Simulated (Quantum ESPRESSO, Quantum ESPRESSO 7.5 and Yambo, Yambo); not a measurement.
# Te2W (2H monolayer): Bethe-Salpeter spectra with Yambo

How far does the k mesh set the exciton binding of Te2W (2H monolayer)?

Main program and level: Quantum ESPRESSO 7.5 and Yambo 5.3.0; PBE and many-body steps on it, plane waves.

This is a report of a sequence of runs, with most program output left out.

### Step 1. Set-up

The cell holds 3 atoms: 1 W and 2 Te. Its edges and angles: a = 3.563 Å, b = 3.563 Å, c = 17.000 Å, α = 90.0°, β = 90.0°, γ = 120.0°. Vacuum lies along c.

The structure was relaxed with PBE. The runs that relaxed it are not among those shown. Spin-orbit coupling is left out unless a step names it.

### Step 2. Empty states on the mesh, 6×6×1 mesh, 118 bands

This step: Quantum ESPRESSO 7.5; DFT, PBE, plane waves, norm-conserving pseudopotentials.

The sums over transitions need many empty states on a uniform mesh; this step solves for them.

Input file pw.in:

```
&control
  calculation = 'nscf'
  prefix = 'x'
  outdir = 'o'
  pseudo_dir = 'pseudo'
/
&system
  ibrav = 0
  nat = 3
  ntyp = 2
  ecutwfc = 88.0
  nbnd = 118
  force_symmorphic = .true.
/
&electrons
  conv_thr = 1e-9
  electron_maxstep = 80
  diago_full_acc = .true.
  diago_thr_init = 5e-6
/
ATOMIC_SPECIES
  W 183.84 W.upf
  Te 127.6 Te.upf
CELL_PARAMETERS angstrom
  3.5631812421 -0.0000000000 0.0000000000
  -1.7815906210 3.0858054739 0.0000000000
  0.0000000000 0.0000000000 17.0000000000
ATOMIC_POSITIONS crystal
  W 0.3333333333 0.6666666667 0.5000000000
  Te 0.6666666667 0.3333333333 0.6068176499
  Te 0.6666666667 0.3333333333 0.3931823501
K_POINTS automatic
  6 6 1 0 0 0
```

Run with:

```bash
> OMP_NUM_THREADS=1 mpirun -n 4 pw.x -nk 4 -in pw.in > pw.out
```

Run time: 64 s. Hardware: 4 MPI ranks of Arm Neoverse V1, shared host; peak memory 1.1 GiB.

This step gave:

```yaml
gap: 1.052 eV
k_of_the_valence_top: 0.3333, 0.3333, 0
k_of_the_conduction_bottom: 0.3333, 0.3333, 0
least_direct_gap: 1.052 eV
k_points_computed: 7
lowest_point_of_the_top_converged_band_above_the_valence_top: 31.82 eV
```

On this mesh the gap is 1.052 eV.

The density comes from a self-consistent run that is not shown.

### Step 3. Conversion and set-up

This step: Yambo 5.3.0; conversion and set-up on PBE, plane waves, norm-conserving pseudopotentials.

The states are converted to the many-body program's format and the q mesh is built.

Run with:

```bash
> (cd o/x.save; p2y > p2y.log; mv SAVE ../..); yambo > setup.log
```

### Step 4. Screening and self-energy, 6×6×1 mesh, 118 bands, screening to 108.8 eV

Now the one-shot GW correction: screening in the RPA, then the self-energy of the levels asked for.

This step: G0W0 on PBE, plane waves, norm-conserving pseudopotentials.

Input file gw1.in:

```
HF_and_locXC
gw0
dyson
ppa
em1d
rim_cut
rim_w
RandQpts= 3000000
RandGvec= 100 RL
CUTGeo= "slab z"
RandGvecW= 9 RL
EXXRLvcs= 88 Ry
VXCRLvcs= 352 Ry
Chimod= "HARTREE"
% BndsRnXp
 1 | 118 |
%
NGsBlkXp= 8 Ry
% LongDrXp
 1 | 1 | 0 |
%
% GbndRnge
 1 | 118 |
%
DysSolver= "n"
ExtendOut
PPAPntXp= 27.21138 eV
% QPkrange
 1 | 7 | 26 | 35 |
%
```

Run with:

```bash
> OMP_NUM_THREADS=1 mpirun -n 4 yambo -F gw1.in -J gw1 -C gw1 > gw1.log
```

Numbers from this step:

* G0W0 gap on the mesh: 1.760 eV
* starting gap on the mesh: 1.052 eV
* k of the valence top: 0.3333, 0.3333, 0
* k of the conduction bottom: 0.3333, 0.3333, 0
* least direct G0W0 gap on the computed points: 1.760 eV

The gap on the mesh goes from 1.05 eV to 1.76 eV, a correction of +0.71 eV.

The gap opens by 0.708 eV; the next steps shift the empty bands rigidly by 0.708 eV.

### Step 5. Excitons

Light makes an electron and a hole together. The Bethe-Salpeter equation adds their screened attraction and their exchange, in a window of bands around the gap.

This step: Bethe-Salpeter equation on PBE with a scissors shift, plane waves, norm-conserving pseudopotentials.

Input file bse2.in:

```
optics
bss
bse
em1s
dipoles
rim_cut
rim_w
RandQpts= 3000000
RandGvec= 100 RL
CUTGeo= "slab z"
RandGvecW= 9 RL
Chimod= "HARTREE"
BSKmod= "SEX"
BSEmod= "resonant"
BSSmod= "d"
BSENGexx= 30 Ry
BSENGBlk= 6 Ry
% BSEQptR
 1 | 1 |
%
% BSEBands
 26 | 37 |
%
% BEnRange
 0 | 7 | eV
%
% BDmRange
 0.1 | 0.1 | eV
%
BEnSteps= 141
% BLongDir
 1 | 0 | 0 |
%
% BndsRnXs
 1 | 71 |
%
NGsBlkXs= 6 Ry
% LongDrXs
 1 | 1 | 0 |
%
% KfnQP_E
 0.708 | 1.0 | 1.0 |
%
WRbsWF
```

Run with:

```bash
> OMP_NUM_THREADS=1 mpirun -n 4 yambo -F bse2.in -J bse2 -C bse2 > bse2.log
```

This step gave:

```yaml
transitions_in_the_window: 1296
direct_gap_of_the_transition_levels: 1.760 eV
lowest_state: 1.207 eV
first_strong_exciton_over_a_fiftieth_of_the_strongest_listed: 1.207 eV
binding_of_the_lowest_state_below_the_direct_gap: 0.5524 eV
```

The lowest state lies at 1.207 eV, 0.552 eV under the direct gap.

Lines within 3 meV are set at the lowest of them, and the highest group, which the list may cut short, is left out. Exciton lines, with heights relative to the strongest:

```tsv
position (eV)	lines merged	strength, relative
1.207	2	100
2.073	1	0.0
2.084	2	12
2.103	3	58
2.131	1	0.1
2.149	2	28
2.152	2	12
2.172	1	0.0
2.180	3	1.4
2.186	1	0.8
2.193	1	0.8
2.196	2	26
2.202	1	0.0
2.368	1	8.2
```

The Im polarisability of the sheet has structure finer than the step of the table below, so its rows give means over 0.2 eV, whole bins alone (the curve runs from 0 to 7 eV). Peaks (eV: height): BSE 1.20: 28.3, 2.15: 35.8, 2.80: 26.9, 3.30: 39.6, 3.80: 20.7, 5.60: 12.9; no electron-hole interaction 1.75: 28.3, 2.70: 33.9, 3.30: 20.8, 3.95: 33.5, 4.35: 22.1, 4.95: 21.1, 6.15: 17.8.

Sheet polarisability (bohr); field along x; broadening 0.1 eV; transition window only. Limits: finite bands, cutoff and mesh; no spin-orbit coupling; exciton not shown settled in the k mesh. Table of Im polarisability of the sheet by photon energy; means over each step:

```tsv
photon energy (eV)	BSE	no electron-hole interaction
0.2	0.560	0.293
0.4	0.764	0.353
0.6	1.16	0.439
0.8	2.17	0.571
1.0	6.77	0.800
1.2	22.2	1.27
1.4	8.23	2.62
1.6	3.87	10.0
1.8	5.33	21.3
2.0	18.6	5.91
2.2	28.5	3.43
2.4	16.0	5.23
2.6	20.5	19.3
2.8	25.7	24.8
3.0	19.9	14.4
3.2	31.4	16.8
3.4	31.2	19.4
3.6	17.1	15.2
3.8	18.6	23.3
4.0	14.4	30.8
4.2	14.9	19.4
4.4	15.9	19.7
4.6	12.2	15.2
4.8	11.0	15.9
5.0	9.18	19.6
5.2	6.72	14.4
5.4	9.73	14.5
5.6	12.0	11.5
5.8	7.01	7.12
6.0	5.12	11.3
6.2	2.47	15.9
6.4	2.80	8.05
6.6	4.86	5.75
6.8	4.18	2.48
```

### Step 6. Levels from G0W0

This step: Bethe-Salpeter equation on PBE with G0W0 levels, plane waves, norm-conserving pseudopotentials.

bse3.in, as its differences from bse2.in of step 5:

```diff
@@ -21,6 +21,6 @@
 % BSEBands
- 26 | 37 |
+ 26 | 35 |
 %
 % BEnRange
- 0 | 7 | eV
+ 0 | 5 | eV
 %
@@ -29,3 +29,3 @@
 %
-BEnSteps= 141
+BEnSteps= 101
 % BLongDir
@@ -40,5 +40,3 @@
 %
-% KfnQP_E
- 0.708 | 1.0 | 1.0 |
-%
+KfnQPdb= "E < ./gw1/ndb.QP"
 WRbsWF
```

Run with:

```bash
> OMP_NUM_THREADS=1 mpirun -n 4 yambo -F bse3.in -J bse3,bse2_W -C bse3 > bse3.log
```

Numbers from this step:

- transitions in the window: 864
- direct gap of the transition levels: 1.760 eV
- lowest state: 1.208 eV
- first strong exciton (over a fiftieth of the strongest listed): 1.208 eV
- binding of the lowest state below the direct gap: 0.5519 eV

The lowest state lies at 1.208 eV, 0.552 eV under the direct gap.

The Im polarisability of the sheet has structure finer than the step of the table below, so its rows give means over 0.2 eV, whole bins alone (the curve runs from 0 to 5 eV). Peaks (eV: height): BSE 1.20: 27.8, 1.90: 20.2, 2.25: 21.5, 2.50: 20.7, 3.25: 31.3, 3.80: 46.5; no electron-hole interaction 1.75: 28.3, 2.50: 18.6, 2.80: 22.6, 3.85: 25.3, 4.45: 45.9.

Sheet polarisability (bohr); field along x; broadening 0.1 eV; transition window only. Limits: finite bands, cutoff and mesh; no spin-orbit coupling; exciton not shown settled in the k mesh. Table of Im polarisability of the sheet by photon energy; means over each step:

```tsv
photon energy (eV)	BSE	no electron-hole interaction
0.2	0.533	0.278
0.4	0.732	0.337
0.6	1.12	0.421
0.8	2.11	0.552
1.0	6.60	0.778
1.2	21.9	1.25
1.4	8.29	2.60
1.6	4.55	9.96
1.8	11.0	21.3
2.0	16.1	6.06
2.2	18.0	4.22
2.4	16.5	11.3
2.6	17.0	13.8
2.8	14.5	18.9
3.0	16.4	13.3
3.2	27.1	13.4
3.4	17.1	11.2
3.6	20.0	14.3
3.8	38.7	21.8
4.0	19.8	15.5
4.2	9.14	16.6
4.4	6.19	37.1
4.6	10.6	24.3
4.8	12.4	9.69
```

### Step 7. Triplet (no exchange term)

This step: Bethe-Salpeter equation on PBE with a scissors shift, plane waves, norm-conserving pseudopotentials.

bse4.in, as its differences from bse3.in of step 6:

```diff
@@ -15,3 +15,3 @@
 BSSmod= "d"
-BSENGexx= 30 Ry
+BSENGexx= 1 RL
 BSENGBlk= 6 Ry
@@ -40,3 +40,5 @@
 %
-KfnQPdb= "E < ./gw1/ndb.QP"
+% KfnQP_E
+ 0.708 | 1.0 | 1.0 |
+%
 WRbsWF
```

Run with:

```bash
> OMP_NUM_THREADS=1 mpirun -n 4 yambo -F bse4.in -J bse4,bse2_W -C bse4 > bse4.log
```

The lowest triplet lies at 1.163 eV; without spin-orbit coupling triplets are dark, so no spectrum is read.

### Step 8. Beyond Tamm-Dancoff

bse5.in, as its differences from bse4.in of step 7:

```diff
@@ -13,5 +13,5 @@
 BSKmod= "SEX"
-BSEmod= "resonant"
+BSEmod= "coupling"
 BSSmod= "d"
-BSENGexx= 1 RL
+BSENGexx= 30 Ry
 BSENGBlk= 6 Ry
```

Run with:

```bash
> OMP_NUM_THREADS=1 mpirun -n 4 yambo -F bse5.in -J bse5,bse2_W -C bse5 > bse5.log
```

This step gave:

* transitions in the window: 864
* direct gap of the transition levels: 1.760 eV
* lowest state: 1.203 eV
* first strong exciton (over a fiftieth of the strongest listed): 1.203 eV
* binding of the lowest state below the direct gap: 0.5567 eV

The lowest state lies at 1.203 eV, 0.557 eV under the direct gap.

### Step 9. Finite momentum (q 2)

bse6.in, as its differences from bse5.in of step 8:

```diff
@@ -13,3 +13,3 @@
 BSKmod= "SEX"
-BSEmod= "coupling"
+BSEmod= "resonant"
 BSSmod= "d"
@@ -18,3 +18,3 @@
 % BSEQptR
- 1 | 1 |
+ 2 | 2 |
 %
```

Run with:

```bash
> OMP_NUM_THREADS=1 mpirun -n 4 yambo -F bse6.in -J bse6,bse2_W -C bse6 > bse6.log
```

Numbers from this step:

```yaml
transitions_in_the_window: 864
lowest_state: 1.598 eV
first_strong_exciton_over_a_fiftieth_of_the_strongest_listed: 1.644 eV
```

The lowest state lies at 1.598 eV.

### Step 10. Finite momentum (q 3)

bse7.in, as its differences from bse6.in of step 9:

```diff
@@ -18,3 +18,3 @@
 % BSEQptR
- 2 | 2 |
+ 3 | 3 |
 %
```

Run with:

```bash
> OMP_NUM_THREADS=1 mpirun -n 4 yambo -F bse7.in -J bse7,bse2_W -C bse7 > bse7.log
```

This step gave:

- transitions in the window: 864
- lowest state: 1.730 eV
- first strong exciton (over a fiftieth of the strongest listed): 1.752 eV

The lowest state lies at 1.730 eV.

### Step 11. RPA with local fields (no direct term)

Input file bse8.in:

```
optics
bss
bse
em1s
dipoles
rim_cut
rim_w
RandQpts= 3000000
RandGvec= 100 RL
CUTGeo= "slab z"
RandGvecW= 9 RL
Chimod= "HARTREE"
BSKmod= "HARTREE"
BSEmod= "resonant"
BSSmod= "h"
BSENGexx= 30 Ry
BSENGBlk= 6 Ry
% BSEQptR
 1 | 1 |
%
% BSEBands
 26 | 37 |
%
% BEnRange
 0 | 7 | eV
%
% BDmRange
 0.1 | 0.1 | eV
%
BEnSteps= 141
% BLongDir
 1 | 0 | 0 |
%
% BndsRnXs
 1 | 71 |
%
NGsBlkXs= 6 Ry
% LongDrXs
 1 | 1 | 0 |
%
% KfnQP_E
 0.708 | 1.0 | 1.0 |
%
BSHayTrs= -0.02
```

Run with:

```bash
> OMP_NUM_THREADS=1 mpirun -n 4 yambo -F bse8.in -J bse8,bse2_W -C bse8 > bse8.log
```

Numbers from this step:

* transitions in the window: 1296
* direct gap of the transition levels: 1.760 eV

The Im polarisability of the sheet has structure finer than the step of the table below, so its rows give means over 0.2 eV, whole bins alone (the curve runs from 0 to 7 eV). Peaks (eV: height): BSE 1.80: 24.7, 2.85: 24.9, 3.40: 22.6, 4.00: 35.4, 4.40: 22.3, 5.10: 20.0, 6.30: 15.0; no electron-hole interaction 1.75: 28.3, 2.70: 33.9, 3.30: 20.8, 3.95: 33.5, 4.35: 22.1, 4.95: 21.1, 6.15: 17.8.

Sheet polarisability (bohr); field along x; broadening 0.1 eV; transition window only. Limits: finite bands, cutoff and mesh; no spin-orbit coupling. Im polarisability of the sheet against photon energy; means over each step:

```tsv
photon energy (eV)	BSE	no electron-hole interaction
0.2	0.262	0.293
0.4	0.313	0.353
0.6	0.384	0.439
0.8	0.493	0.571
1.0	0.675	0.800
1.2	1.04	1.27
1.4	2.00	2.62
1.6	6.66	10.0
1.8	19.4	21.3
2.0	6.29	5.91
2.2	2.96	3.43
2.4	3.65	5.23
2.6	10.7	19.3
2.8	23.0	24.8
3.0	16.1	14.4
3.2	14.9	16.8
3.4	21.3	19.4
3.6	15.9	15.2
3.8	23.1	23.3
4.0	33.0	30.8
4.2	20.6	19.4
4.4	20.0	19.7
4.6	14.4	15.2
4.8	12.8	15.9
5.0	17.4	19.6
5.2	17.7	14.4
5.4	13.4	14.5
5.6	11.2	11.5
5.8	7.50	7.12
6.0	8.79	11.3
6.2	13.9	15.9
6.4	11.8	8.05
6.6	7.80	5.75
6.8	4.49	2.48
```

### Step 12. Bands beyond the database

Input file bse9.in:

```
optics
bss
bse
em1s
dipoles
rim_cut
rim_w
RandQpts= 3000000
RandGvec= 100 RL
CUTGeo= "slab z"
RandGvecW= 9 RL
Chimod= "HARTREE"
BSKmod= "SEX"
BSEmod= "resonant"
BSSmod= "d"
BSENGexx= 30 Ry
BSENGBlk= 6 Ry
% BSEQptR
 1 | 1 |
%
% BSEBands
 31 | 138 |
%
% BEnRange
 0 | 5 | eV
%
% BDmRange
 0.1 | 0.1 | eV
%
BEnSteps= 101
% BLongDir
 1 | 0 | 0 |
%
% BndsRnXs
 1 | 71 |
%
NGsBlkXs= 6 Ry
% LongDrXs
 1 | 1 | 0 |
%
% KfnQP_E
 0.708 | 1.0 | 1.0 |
%
WRbsWF
```

Run with:

```bash
> OMP_NUM_THREADS=1 mpirun -n 4 yambo -F bse9.in -J bse9,bse2_W -C bse9 > bse9.log
```

The run stopped with an error.

The program's words: [ERROR] STOP signal received while in[09.01.03] Loading Dipoles @q1 [ERROR] [DIP] Header not correct or missing while reading dipoles

The fault put into this input: bands beyond the database.

### Step 13. Empty states on the mesh, 9×9×1 mesh, 53 bands

This step: Quantum ESPRESSO 7.5; DFT, PBE, plane waves, norm-conserving pseudopotentials.

Edit pw.in of step 2 so:

```diff
@@ -11,3 +11,3 @@
   ecutwfc = 88.0
-  nbnd = 118
+  nbnd = 53
   force_symmorphic = .true.
@@ -32,2 +32,2 @@
 K_POINTS automatic
-  6 6 1 0 0 0
+  9 9 1 0 0 0
```

Run with:

```bash
> OMP_NUM_THREADS=1 mpirun -n 4 pw.x -nk 4 -in pw.in > pw.out
```

It took 23 s on 4 MPI ranks; peak memory 0.78 GiB; 91 s of CPU time.

Numbers from this step:

| Quantity | Value |
| --- | --- |
| gap | 1.052 eV |
| k of the valence top | 0.3333, 0.3333, 0 |
| k of the conduction bottom | 0.3333, 0.3333, 0 |
| least direct gap | 1.052 eV |
| k points computed | 12 |
| lowest point of the top converged band, above the valence top | 12.28 eV |

On this mesh the gap is 1.052 eV.

### Step 14. Conversion and set-up

This step: Yambo 5.3.0; conversion and set-up on PBE, plane waves, norm-conserving pseudopotentials.

Run with:

```bash
> (cd o/x.save; p2y > p2y.log; mv SAVE ../..); yambo > setup.log
```

### Step 15. k mesh (9×9×1)

This step: Bethe-Salpeter equation on PBE with a scissors shift, plane waves, norm-conserving pseudopotentials.

Input file bse10.in:

```
optics
bss
bse
em1s
dipoles
rim_cut
rim_w
RandQpts= 3000000
RandGvec= 100 RL
CUTGeo= "slab z"
RandGvecW= 9 RL
Chimod= "HARTREE"
BSKmod= "SEX"
BSEmod= "resonant"
BSSmod= "d"
BSENGexx= 30 Ry
BSENGBlk= 4 Ry
% BSEQptR
 1 | 1 |
%
% BSEBands
 26 | 36 |
%
% BEnRange
 0 | 6 | eV
%
% BDmRange
 0.1 | 0.1 | eV
%
BEnSteps= 121
% BLongDir
 1 | 0 | 0 |
%
% BndsRnXs
 1 | 53 |
%
NGsBlkXs= 4 Ry
% LongDrXs
 1 | 1 | 0 |
%
% KfnQP_E
 0.708 | 1.0 | 1.0 |
%
WRbsWF
```

Run with:

```bash
> OMP_NUM_THREADS=1 mpirun -n 4 yambo -F bse10.in -J bse10 -C bse10 > bse10.log
```

Numbers from this step:

| Quantity | Value |
| --- | --- |
| transitions in the window | 2430 |
| direct gap of the transition levels | 1.760 eV |
| lowest state | 1.236 eV |
| first strong exciton (over a fiftieth of the strongest listed) | 1.236 eV |
| binding of the lowest state below the direct gap | 0.5233 eV |

The lowest state lies at 1.236 eV, 0.523 eV under the direct gap.

The Im polarisability of the sheet has structure finer than the step of the table below, so its rows give means over 0.25 eV, whole bins alone (the curve runs from 0 to 6 eV). Peaks (eV: height): BSE 1.250: 14.6, 2.200: 32.9, 2.600: 22.9, 3.150: 33.6, 3.600: 37.4, 5.350: 12.9; no electron-hole interaction 1.750: 13.2, 2.750: 31.0, 3.700: 25.5, 4.200: 32.7.

Sheet polarisability (bohr); field along x; broadening 0.1 eV; transition window only. Limits: finite bands, cutoff and mesh; no spin-orbit coupling; exciton not shown settled in the k mesh. The Im polarisability of the sheet by photon energy; means over each step:

```tsv
photon energy (eV)	BSE	no electron-hole interaction
0.25	0.478	0.256
0.50	0.682	0.318
0.75	1.16	0.414
1.00	3.43	0.582
1.25	10.8	0.965
1.50	4.70	2.63
1.75	11.0	9.64
2.00	21.0	4.18
2.25	27.1	7.01
2.50	19.1	17.0
2.75	18.3	25.2
3.00	24.1	16.7
3.25	23.1	15.0
3.50	26.4	14.8
3.75	25.9	20.5
4.00	15.6	17.2
4.25	11.9	30.1
4.50	11.4	22.3
4.75	8.10	17.3
5.00	10.2	14.3
5.25	10.8	10.2
5.50	9.65	12.7
5.75	7.51	10.9
```

The window of bands is narrower than in the first exciton run, so this row is not like for like with it.

### Step 16. Empty states on the mesh, 12×12×1 mesh, 53 bands

This step: Quantum ESPRESSO 7.5; DFT, PBE, plane waves, norm-conserving pseudopotentials.

Edit pw.in of step 13 so:

```diff
@@ -32,2 +32,2 @@
 K_POINTS automatic
-  9 9 1 0 0 0
+  12 12 1 0 0 0
```

Run with:

```bash
> OMP_NUM_THREADS=1 mpirun -n 4 pw.x -nk 4 -in pw.in > pw.out
```

The job ended after 38 s (4 MPI ranks; peak memory 0.78 GiB; 2.5 min of CPU time).

This step gave:

| Property | Result |
| --- | --- |
| gap | 1.052 eV |
| k of the valence top | 0.3333, 0.3333, 0 |
| k of the conduction bottom | 0.3333, 0.3333, 0 |
| least direct gap | 1.052 eV |
| k points computed | 19 |
| lowest point of the top converged band, above the valence top | 12.28 eV |

On this mesh the gap is 1.052 eV.

### Step 17. Conversion and set-up

This step: Yambo 5.3.0; conversion and set-up on PBE, plane waves, norm-conserving pseudopotentials.

Run with:

```bash
> (cd o/x.save; p2y > p2y.log; mv SAVE ../..); yambo > setup.log
```

### Step 18. k mesh (12×12×1)

This step: Bethe-Salpeter equation on PBE with a scissors shift, plane waves, norm-conserving pseudopotentials.

bse11.in, as its differences from bse10.in of step 15:

```diff
@@ -21,6 +21,6 @@
 % BSEBands
- 26 | 36 |
+ 26 | 35 |
 %
 % BEnRange
- 0 | 6 | eV
+ 0 | 5 | eV
 %
@@ -29,3 +29,3 @@
 %
-BEnSteps= 121
+BEnSteps= 101
 % BLongDir
```

Run with:

```bash
> OMP_NUM_THREADS=1 mpirun -n 4 yambo -F bse11.in -J bse11 -C bse11 > bse11.log
```

Numbers from this step:

```
transitions in the window                                      : 3456
direct gap of the transition levels                            : 1.760 eV
lowest state                                                   : 1.290 eV
first strong exciton (over a fiftieth of the strongest listed) : 1.290 eV
binding of the lowest state below the direct gap               : 0.4700 eV
```

The lowest state lies at 1.290 eV, 0.470 eV under the direct gap.

Sheet polarisability (bohr); field along x; broadening 0.1 eV; transition window only. Limits: finite bands, cutoff and mesh; no spin-orbit coupling; exciton not shown settled in the k mesh. The Im polarisability of the sheet by photon energy; read off at these points:

```tsv
photon energy (eV)	BSE	no electron-hole interaction
0.00	0.337	0.202
0.15	0.389	0.225
0.25	0.433	0.242
0.40	0.518	0.273
0.55	0.638	0.311
0.70	0.823	0.361
0.80	1.01	0.402
0.95	1.55	0.482
1.10	3.08	0.600
1.20	6.47	0.715
1.30	10.9	0.883
1.35	8.87	1.00
1.50	5.72	1.67
1.60	9.04	2.89
1.70	15.9	6.29
1.75	14.2	8.21
1.90	11.0	4.49
2.05	27.8	5.52
2.10	29.2	7.58
2.15	24.9	11.2
2.30	24.5	10.8
2.45	20.3	9.74
2.55	22.0	17.8
2.70	17.3	22.2
2.85	17.5	24.9
2.95	19.1	18.7
3.10	23.6	18.3
3.25	31.3	13.7
3.30	36.6	13.2
3.40	27.6	13.6
3.50	21.2	13.2
3.65	22.2	15.2
3.80	22.8	22.9
3.85	24.2	27.4
3.90	23.3	28.6
4.05	13.4	21.3
4.20	11.2	21.3
4.30	12.0	23.9
4.45	11.0	27.5
4.60	9.60	16.4
4.75	9.22	17.2
4.85	9.52	18.5
5.00	9.57	12.8
```

The window of bands is narrower than in the first exciton run, so this row is not like for like with it.

[end of part 1 of 2]

[Paths, hosts, dates, memory and timing lines, banners, echoed tables and standing remarks are left out of the program output.]

[Logs are printed without paths, hosts, clocks, repeated set-up lines and the standing remarks that a program may print on its own settings, such as how far it seeks lower states.]

[Runs of the session that timed out or met a known fault of the program may be left out.]

[Hosts, paths, dates, database ids (printed as entryN), source tags and the programs' standing remarks are cut or masked in the printed files.]
